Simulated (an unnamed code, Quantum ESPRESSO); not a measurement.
# H on fcc sites of Cu(111): the work function of the upper face at a withheld member of a series

Method. Quantum ESPRESSO 7.5, PBE, GBRV ultrasoft. Slabs of 3 layers, covered on the upper face; adsorbates and the top layer relax in a periodic cell, the rest is held (the clean slab relaxes both outer layers); a run under open boundaries (ESM, bc1) gives both vacuum levels. Cells of one to 9 surface sites carry the coverages, on meshes of like density; cold smearing of 0.02 Ry. The slabs take the lattice constants of the bulk relaxed by the same program. The series steps the coverage.

| coverage | work function of the upper face (eV) |
| --- | --- |
| 0 ML | 4.8865 |
| 0.1111 ML | 4.8082 |
| 0.1667 ML | 4.7854 |
| 0.25 ML | 4.7640 |
| 0.5 ML | 4.8082 |
| 0.6667 ML | 4.7857 |
| 0.75 ML | 4.8245 |
| 1 ML | 4.7481 |

**Question.** What is the work function of the upper face at 0.3333 ML?

By hand: The rows at 0.25 ML and 0.5 ML give a slope of (4.8082 − (4.7640))/(0.5 − (0.25)) = 0.1768, so a straight line gives 4.7787 eV. A parabola through these and the row at 0.1667 ML gives 4.7607 eV.

**The withheld run.** 4.7643 eV. The line misses by +0.0144 and the parabola by −0.0036 eV. The parabola does better, partly by luck: the series turns more than once.

Caveats: Thin slabs, one site and one ordered pattern a coverage; no reconstruction or subsurface sites; meshes differ a little between cells.

Measured cost of this study's runs, whether or not they are used above (Quantum ESPRESSO's pw.x, PBE, 3 to 28 atoms, k-mesh 4×4×1 to 10×10×1, cutoff 40 Ry), all on 8 MPI ranks of Arm Neoverse V1, shared host:

| run | runs | wall time |
| --- | --- | --- |
| relaxation of atoms | 9 | 12 s to 51 min each |
| SCF | 9 | 14 s to 21 min each |
